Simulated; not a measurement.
**C(111) with SH on 25 % of the top atoms and H on the rest: bands and core levels**

Aim: core-level components, unfolded bands and work function of C(111) with SH on 25 % of the top atoms and H on the rest.

Main program and level: unnamed code; DFT, PBE, plane-wave PAW, default files, scalar-relativistic.

Most raw output is cut from this account.

**1. The starting structure**

The cell holds 33 atoms: 8 H, 1 S and 24 C. Its edges and angles: a = 5.044 Å, b = 5.044 Å, c = 21.804 Å, α = 90.0°, β = 90.0°, γ = 60.0°. It derives from C. How the cell was made: terminated face; group: SH; share of top atoms: 0.25; rest: H; oxygen in back bonds: 0; lower face: H. Regions: ad, 5 atoms (1 S and 4 H); L1, 4 atoms (4 C); L2, 4 atoms (4 C); L3, 4 atoms (4 C); mid, 4 atoms (4 C); rest, 12 atoms (8 C and 4 H). Vacuum lies along c.

**2. Relaxation**

Levels and vacuum steps follow bond lengths, so the atoms are relaxed first. 12 atoms are held to stand for the bulk. A dipole correction cancels the field between unlike faces.

Input file input.yaml:

```yaml
crystal:
  lattice:
    - [5.044499777, 0.0, 0.0]
    - [2.5222498885, 4.3686649563, 0.0]
    - [0.0, 0.0, 21.8036689229]
  atoms:
    - { symbol: H, position: [0.257706424, 0.0, 0.678953115] }
    - { symbol: S, position: [0.0, 0.0, 0.665193962] }
    - { symbol: H, position: [0.5, 0.0, 0.63125472] }
    - { symbol: H, position: [0.0, 0.5, 0.63125472] }
    - { symbol: H, position: [0.5, 0.5, 0.63125472] }
    - { symbol: C, position: [0.0, 0.0, 0.584473602] }
    - { symbol: C, position: [0.5, 0.0, 0.584473602] }
    - { symbol: C, position: [0.0, 0.5, 0.584473602] }
[... 21 atom lines left out ...]
    - { symbol: H, position: [0.0, 0.0, 0.321046885] }
    - { symbol: H, position: [0.5, 0.0, 0.321046885] }
    - { symbol: H, position: [0.0, 0.5, 0.321046885] }
    - { symbol: H, position: [0.5, 0.5, 0.321046885] }
kpoints:
  mp_grid: { grid: [6, 6, 1] }
scf:
  occupations: { method: fermi_dirac, width: 0.02 }
  n_extra_bands: 23
hamiltonian:
  xc: pbe
  pseudopotentials: { kind: paw }
output:
  forces: true
  write_potential: true
  volumetric_format: []
efield:
  axis: 3
  dipole_correction: true
relax:
  f_tol: 0.03
  max_steps: 70
  constraints: [{ sites: [21, 22, 23, 24, 25, 26, 27, 28, 29, 30, 31, 32] }]
```

Launch:

```sh
$ dft run input.yaml --threads 4 --pin off --max-ram 11264MiB --backend cpu --events-out ev --progress --plain --runs-dir out
```

The job ended after 3.6 min (4 threads of Arm Neoverse V2, shared host; peak memory 1.3 GiB).

Relaxation path:

```csv
step,energy less that of the first step (eV),largest force component (eV/Å)
1,0.0000,4.0849
2,-0.5061,1.2390
3,-0.5928,0.6958
4,-0.5966,0.2884
5,-0.6091,0.1353
6,-0.6105,0.1163
7,-0.6112,0.1330
8,-0.6125,0.1746
9,-0.6146,0.1392
10,-0.6039,0.6987
11,-0.6162,0.0711
12,-0.6170,0.0375
13,-0.6177,0.0279
14,-0.6178,0.1126
15,-0.6181,0.0179
16,-0.6181,0.0183
```

Relaxation step 10 was tried and not accepted.

The atoms that moved most (Å):

```csv
atom,dx,dy,dz,length
H1,-0.263,-0.604,0.130,0.672
S2,-0.104,0.060,0.152,0.194
H3,0.026,0.009,0.057,0.064
H5,0.005,-0.028,0.057,0.064
H4,0.000,0.000,0.056,0.056
C13,0.002,-0.001,0.027,0.027
C9,0.001,-0.005,-0.025,0.025
C7,0.004,0.002,-0.025,0.025
```

Numbers from this step:

```yaml
free_energy: -7050.2734 eV
fermi_energy: 2.750 eV
symmetry_operations: 1
gap_on_the_k_mesh: 2.872 eV
ionisation_potential_upper_face: 4.791 eV
upper_vacuum_level_less_the_lowest_empty_level_kohn_sham_affinity: 1.918 eV
ionisation_potential_lower_face: 3.696 eV
```

The relaxation ends 19 meV an atom lower, with a largest force component of 0.018 eV/Å on the free atoms.

**3. Layer-resolved bands, DOS and potential**

The main run: bands along the zone's path, each state's share in the top and middle regions, the DOS and the planar potential. The cell holds 4 small cells, so the bands are unfolded.

Input file input.yaml:

```yaml
crystal:
  lattice:
    - [5.044499777, 0.0, 0.0]
    - [2.5222498885, 4.3686649563, 0.0]
    - [0.0, 0.0, 21.8036689229]
  atoms:
    - { symbol: H, position: [0.2747074872, -0.1383045908, 0.6849306347] }
    - { symbol: S, position: [-0.0276036949, 0.0138468702, 0.6721636593] }
    - { symbol: H, position: [0.504245281, 0.0019746489, 0.6338885803] }
    - { symbol: H, position: [-1.45595e-05, 0.5000699423, 0.633833684] }
    - { symbol: H, position: [0.5041646121, 0.493658109, 0.633878307] }
    - { symbol: C, position: [-0.0004477939, 9.17117e-05, 0.5852370497] }
    - { symbol: C, position: [0.5006184067, 0.0003776894, 0.5833484833] }
    - { symbol: C, position: [0.0004322378, 0.4997565706, 0.5833440319] }
[... 21 atom lines left out ...]
    - { symbol: H, position: [0.0, 0.0, 0.321046885] }
    - { symbol: H, position: [0.5, 0.0, 0.321046885] }
    - { symbol: H, position: [0.0, 0.5, 0.321046885] }
    - { symbol: H, position: [0.5, 0.5, 0.321046885] }
kpoints:
  mp_grid: { grid: [6, 6, 1] }
scf:
  occupations: { method: fermi_dirac, width: 0.02 }
  n_extra_bands: 23
hamiltonian:
  xc: pbe
  pseudopotentials: { kind: paw }
output:
  forces: true
  write_potential: true
  volumetric_format: []
  dos:
    projected:
      site_lists:
        adsorbate: [1, 0, 2, 3, 4]
        layer_1: [5, 6, 7, 8]
        layer_2: [9, 10, 11, 12]
        layer_3: [13, 14, 15, 16]
        middle: [17, 18, 19, 20]
        other_layers: [21, 22, 23, 24, 25, 26, 27, 28, 29, 30, 31, 32]
    de: 0.05
    e_range: [-30, 12]
    method: { smearing: { sigma: 0.12, scheme: gaussian } }
  eigenstates:
    kpoints:
      - [0.33333333, -0.33333333, 0.0]
      - [0.25, -0.375, 0.0]
      - [0.16666667, -0.41666667, 0.0]
      - [0.08333333, -0.45833333, 0.0]
      - [0.0, 0.5, 0.0]
      - [-0.08333333, 0.45833333, 0.0]
      # [... 29 more points ...]
      - [0.25, 0.5, 0.0]
      - [0.29166667, -0.41666667, 0.0]
    e_range: [-8.0, 6.0]
    unfold:
      supercell_matrix: [[2, 0, 0], [0, 2, 0], [0, 0, 1]]
      layers:
        axis: 3
        edges: [0.137592, 0.423398, 0.423498, 0.576292, 0.576392, 0.868383]
efield:
  axis: 3
  dipole_correction: true
```

It took 93 s on 4 threads; peak memory 1.9 GiB.

Numbers from this step:

```
Fermi energy                                   : 2.747 eV
gap on the k-mesh                              : 2.873 eV
zero of energy                                 : valence-band maximum
share of occupied states in no projected shell : 0.0039 of the occupied states in the window
ionisation potential, upper face               : 4.790 eV
```

A(k,E), total over k along the path and E. Zero: valence-band maximum.

Ten even steps from '0' (0.01 eV⁻¹) to '9' (3.56 eV⁻¹), each cell a mean:
```
444423666679997423654444322334
001220133323233455413443432100
000022134243333324333246421110
000002302422222342243210000000
111111131124443112420000000011
000000125443234344111111111100
000000000244344310000000000000
000000000001210000000000000000
000000000000000000000000000000
000000000000000000000000000000
000000000000000000000000000000
000000000003751000000000000000
000000000155235300000000000000
000000013457996442000000000000
000001334676657746410000000000
000013025657466442364100000000
000320154351002553313777520000
013211644520001256353111354300
232336565511111354633444324442
874234434222222223345433431258
532353233100000022322566555255
122332331000000003220110236720
```
Columns: k along the path (Å⁻¹) from 0 to 3.93; rows upwards: E (eV) from -6.26 to 7.14.

A(k,E), top over k along the path and E. Zero: valence-band maximum.

Ten even steps from '_' (0.00 eV⁻¹) to '@' (1.14 eV⁻¹), each cell a mean:
```
------==--==++**======++++++==--::--++++::::::--::::..::::--
__..............----::::::::::--======....::::::::::......__
::::........--==----==------====::::::..::::--==------::::::
______________..::::..::::::..::--==--::::....______________
------::::::::::--::..........::==::::--..____________::----
::::::::::::::--==%%@@##++**@@%%==--::::--==------====--::::
____________________..==**++..______________......__________
____________________________________________________________
____________________________________________________________
____________________________________________________________
____________________________________________________________
______________________..::::________________________________
____________________..::__..::..____________________________
::::::::......::::::--++****--::::........................::
__________..::..::--++==----====::--::______________________
________....__..::--::::..::::::::....--::__________________
______....____::::..::..____..::::::::..::====----..________
..::--::::::==------..________..::--::==::..____..::----::..
::--::::::--------::..........::--::--::--==++++==--------::
====--..::::::::::..::::::::::::..::..::--------==--::::--==
==::::::--::::::....__......__....::::::::----====++==..--==
__::..::::..::..__________________......__....____..==++::__
```
Columns: k along the path (Å⁻¹) from 0 to 3.93; rows upwards: E (eV) from -6.26 to 7.14.

A(k,E), middle over k along the path and E. Zero: valence-band maximum.

Values in eV⁻¹, 12 rows by 16 columns, each cell a mean:
```
0.23 0.30 0.18 0.31 0.52 0.70 0.98 0.86 0.45 0.34 0.32 0.55 0.40 0.45 0.23 0.23
0.03 0.03 0.05 0.04 0.07 0.10 0.12 0.11 0.14 0.29 0.45 0.50 0.78 0.29 0.10 0.04
0.05 0.04 0.04 0.06 0.06 0.08 0.12 0.11 0.05 0.08 0.09 0.04 0.03 0.02 0.04 0.05
0.01 0.01 0.01 0.01 0.04 0.06 0.06 0.06 0.07 0.04 0.03 0.03 0.03 0.03 0.01 0.01
0.00 0.00 0.00 0.00 0.01 0.01 0.02 0.02 0.01 0.01 0.01 0.01 0.00 0.00 0.00 0.00
0.00 0.00 0.00 0.00 0.01 0.02 0.04 0.03 0.01 0.01 0.01 0.00 0.00 0.00 0.00 0.00
0.00 0.00 0.01 0.01 0.04 0.45 0.90 0.77 0.20 0.02 0.01 0.01 0.01 0.00 0.00 0.00
0.01 0.01 0.03 0.27 0.55 1.02 1.05 1.03 0.88 0.58 0.06 0.03 0.02 0.02 0.01 0.01
0.01 0.03 0.39 0.26 0.74 1.03 1.16 1.16 0.88 0.53 0.84 0.64 0.27 0.06 0.02 0.01
0.11 0.44 0.19 0.72 0.83 0.65 0.07 0.22 0.83 0.80 0.40 0.47 0.71 0.83 0.41 0.08
1.06 0.52 0.69 0.82 0.89 0.30 0.25 0.23 0.58 0.72 0.85 0.67 0.49 0.36 0.49 1.00
0.32 0.42 0.60 0.45 0.42 0.05 0.04 0.05 0.16 0.45 0.32 0.55 0.69 0.69 0.79 0.41
```
Columns: k along the path (Å⁻¹) from 0 to 3.93; rows upwards: E (eV) from -6.26 to 7.14.

A(k,E), bottom over k along the path and E. Zero: valence-band maximum.

Ten even steps from '0' (0.00 eV⁻¹) to '9' (1.47 eV⁻¹), each cell a mean:
```
545511334445654212334444322345
000340021111112232214532321100
000034001111111112234223210000
000004700110100110263100000000
000000260012111003710000000000
000000027300000166000000000000
000000000575347720000000000000
000000000002431000000000000000
000000000000000000000000000000
000000000000000000000000000000
000000000000000000000000000000
000000000003641000000000000000
000000000144124200000000000000
000000002347995331000000000000
000000223575346734300000000000
000012024533124342253000000000
000110043220001433312555410000
002101523300000134243001232100
122225455310000243323444213331
654133332222222223224333430146
532343232000000012211233365255
021431320000000002220110125710
```
Columns: k along the path (Å⁻¹) from 0 to 3.93; rows upwards: E (eV) from -6.26 to 7.14.

Peaks of A(k,E) at the labelled points: for each region the eleven nearest the zero at most, each over 6 % of that point's highest, less those above the energy where the solved bands run out; weight and spread sum the levels within three half widths or 0.3 eV, so near peaks share levels. Peaks of the spectral function, the first 40 of 111 rows:

```csv
point,weight on,E (eV),A (1/eV),weight near the peak,rms spread of levels (eV)
K,total,-5.5,3.031,0.696,0
K,total,-5.16,3.275,1.868,0.114
K,total,-4.92,5.26,2.467,0.142
K,total,-4.48,3.395,1.379,0.154
K,total,-3.4,0.654,0.152,0
K,total,-1,0.985,0.245,0
K,total,3.88,0.859,0.209,0
K,total,4.5,1.396,0.344,0
K,total,5.58,0.919,0.224,0
K,total,6.62,0.757,0.201,0.088
K,top,-5.5,1.122,0.271,0
K,top,-5.16,0.601,0.23,0.117
K,top,-4.92,0.602,0.355,0.164
K,top,-4.76,0.682,0.489,0.193
K,top,-4.48,1.073,0.394,0.15
K,top,-3.86,0.114,0.037,0.145
K,top,-3.4,0.544,0.134,0
K,top,-1.94,0.202,0.07,0.09
K,top,-1,0.927,0.232,0
K,top,3.88,0.771,0.188,0
K,top,4.5,1.185,0.293,0
K,middle,-5.5,0.745,0.159,0
K,middle,-5.14,1.131,0.901,0.097
K,middle,-4.92,2.938,1.257,0.124
K,middle,-4.48,1.237,0.617,0.155
K,middle,4.5,0.193,0.047,0
K,bottom,-5.5,1.163,0.266,0
K,bottom,-5.16,1.554,0.736,0.122
K,bottom,-4.92,1.716,0.854,0.145
K,bottom,-4.48,1.084,0.368,0.14
Γ,total,-4.88,2.324,0.715,0.078
Γ,total,-4.28,0.566,0.284,0.112
Γ,total,-4.04,0.798,0.284,0.112
Γ,total,-2,7.94,1.982,0.004
Γ,total,-1.4,5.131,1.17,0.004
Γ,total,-1.04,6.938,1.865,0.028
Γ,total,0,7.938,1.991,0.005
Γ,total,2.88,3.967,0.983,0
Γ,total,3.42,2.7,0.635,0
Γ,total,3.96,2.397,0.554,0
```

The DOS has structure finer than the step of the table below, so its rows give means over 1 eV, whole bins alone (the curve runs from -22.3 to 7.62 eV). Peaks (eV: height): total -6.1: 13.0, -4.8: 15.7, -4.3: 14.3, 6.6: 14.1; C 2p -6.1: 11.1, -4.8: 13.2, -4.3: 11.5, -2.9: 9.84; C 2s -15.9: 3.51, -15.6: 3.54, -14.6: 4.76, -10.0: 3.47; H 1s -5.1: 1.43, -4.3: 1.83, 4.0: 2.04, 5.8: 1.33; S 3p -5.3: 0.682, -3.6: 1.01, -1.1: 2.84, 3.9: 2.42.

The DOS by E, zero at the valence-band maximum; means over each step; values in states/eV/cell:

```csv
E (eV),total,C 2p,C 2s,H 1s,S 3p,S 3s
-21,0.0315,0.00300,0.0272,0.00103,7.0e-5,5.0e-5
-20,1.04,0.197,0.803,0.0262,0.00196,0.00157
-19,1.66,0.476,1.11,0.0484,0.00425,0.00535
-18,2.57,0.860,1.59,0.0749,0.00761,0.0134
-17,2.99,1.09,1.76,0.0834,0.00873,0.0261
-16,4.49,1.66,2.58,0.140,0.0142,0.0697
-15,4.23,1.56,2.38,0.130,0.0119,0.115
-14,3.90,1.40,1.90,0.194,0.0145,0.376
-13,4.14,1.58,1.68,0.303,0.0166,0.532
-12,3.82,2.23,1.32,0.180,0.00833,0.0541
-11,6.10,3.82,1.77,0.326,0.0310,0.104
-10,4.94,3.04,1.51,0.273,0.0351,0.0486
-9,2.60,1.72,0.693,0.149,0.0153,0.00500
-8,8.41,6.29,1.11,0.753,0.152,0.0354
-7,7.24,5.67,0.776,0.546,0.180,0.0215
-6,9.83,8.22,0.628,0.631,0.275,0.0335
-5,11.1,8.82,0.570,1.11,0.482,0.0730
-4,11.2,9.03,0.393,0.945,0.713,0.125
-3,8.84,7.79,0.176,0.399,0.406,0.0445
-2,6.12,5.16,0.109,0.353,0.474,0.00733
-1,4.26,2.53,0.0700,0.138,1.50,0.00240
0,0.451,0.446,4.0e-4,1.8e-4,0.00283,2.4e-5
1,0,0,0,0,0,0
2,0,0,0,0,0,0
3,0.898,0.116,0.0415,0.188,0.0266,0.00825
4,4.95,0.937,0.344,1.00,0.970,0.141
5,4.40,0.746,0.461,0.662,0.101,0.0340
6,8.44,2.30,1.37,0.789,0.0712,0.0213
7,12.6,4.61,1.61,0.834,0.0811,0.0261
```

Sums over each group's atoms; a table of it gives point samples, which can step over narrow peaks. The DOS of the group by E, zero at the valence-band maximum; 7 of 14 lines; values in states/eV:

```csv
E (eV),other layers: C 2p,layer 1: C 2p,middle: C 2p,layer 3: C 2p,layer 2: C 2p,adsorbate: S 3p,other layers: C 2s
-21,0,0,0,0,0,0,9.2e-6
-20,0.0802,0.0443,0.0493,0.0488,0.0433,0.00228,0.202
-19,0.0938,0.0503,0.110,0.114,0.0573,0.00376,0.297
-18,0.0993,0.0513,0.0747,0.0784,0.0551,0.00343,0.253
-17,0.431,0.227,0.301,0.306,0.253,0.00972,0.773
-16,0.524,0.265,0.345,0.340,0.320,0.0129,0.824
-15,0.356,0.176,0.160,0.152,0.193,0.0104,0.585
-14,0.420,0.188,0.246,0.209,0.245,0.0182,0.605
-13,0.434,0.220,0.192,0.229,0.314,0.0157,0.450
-12,0.411,0.237,0.149,0.153,0.269,0.00399,0.275
-11,1.25,0.519,1.00,0.885,0.724,0.0337,0.638
-10,1.80,0.734,0.928,0.797,0.898,0.0656,0.998
-9,1.25,0.682,0.767,0.753,0.638,0.0249,0.676
-8,2.28,1.23,0.954,0.982,0.756,0.155,0.396
-7,2.34,1.10,1.06,1.09,0.971,0.176,0.234
-6,3.66,1.85,1.74,1.80,1.76,0.257,0.234
-5,3.67,1.97,1.19,1.27,1.73,0.579,0.203
-4,3.19,1.71,1.59,1.38,1.49,0.811,0.105
-3,2.65,1.27,1.37,1.42,1.43,0.353,0.0419
-2,1.89,0.778,0.925,0.946,1.05,0.468,0.0449
-1,0.692,0.555,0.372,0.451,0.452,2.48,0.0142
0,0.154,0.0660,0.0894,0.0975,0.0351,0.00176,0
1,0,0,0,0,0,0,0
2,0,0,0,0,0,0,0
3,0.0838,0.00741,0.0308,0.00125,0.00856,0.0176,0.0341
4,0.255,1.00,0.0699,0.175,0.0729,1.74,0.138
5,0.487,0.0626,0.0714,0.0877,0.0400,0.0299,0.340
6,0.635,0.236,0.357,0.334,0.247,0.0598,0.455
7,1.78,0.844,0.748,0.791,0.883,0.0722,0.494
```

This run's widths, added to any smearing of the DOS itself: Gaussian 0.6 eV, Lorentzian 0.05 eV. The intensity by binding energy, zero at the valence-band maximum; values in % of the maximum within 13 eV:

```csv
binding energy (eV),21.2 eV,40.8 eV,1486.7 eV,5950 eV,9251.7 eV
-1,0.253,0.257,0.197,0.0985,0.0818
0,4.64,4.50,1.20,0.417,0.309
1,32.4,30.1,51.7,19.7,14.0
2,49.0,48.0,21.5,8.84,6.85
3,74.0,73.6,26.6,13.9,12.1
4,89.2,89.0,52.5,34.0,31.3
5,92.3,92.9,48.0,29.3,26.4
6,84.7,86.4,38.9,22.3,19.6
7,56.7,58.8,34.0,20.3,17.9
8,62.3,66.0,44.9,28.7,25.7
9,23.5,27.1,29.3,19.2,17.0
10,36.2,43.6,61.0,43.6,39.8
11,-,48.5,69.9,53.2,49.7
12,-,25.9,39.7,29.5,27.4
13,-,29.1,105,106,106
14,-,25.8,95.0,91.1,90.2
15,-,26.4,74.3,57.6,53.8
16,-,30.2,78.8,57.3,52.4
17,-,22.8,58.2,40.9,36.9
18,-,16.0,42.7,29.5,26.5
19,-,11.4,33.3,22.7,20.3
20,-,7.42,25.1,17.1,15.2
21,-,0.395,1.36,0.935,0.837
22,-,0.0831,0.202,0.146,0.134
```

(Part 1 of 2 ends here.)

[Logs are printed without paths, hosts, clocks, repeated set-up lines and the standing remarks that a program may print on its own settings, such as how far it seeks lower states.]

[Hosts, paths, dates, database ids (printed as entryN), source tags and the programs' standing remarks are cut or masked in the printed files.]

[Maps of the electrostatic potential energy from the program leave out the sawtooth potential of an applied field or a dipole correction, so their vacuum need not be flat; work functions include it.]
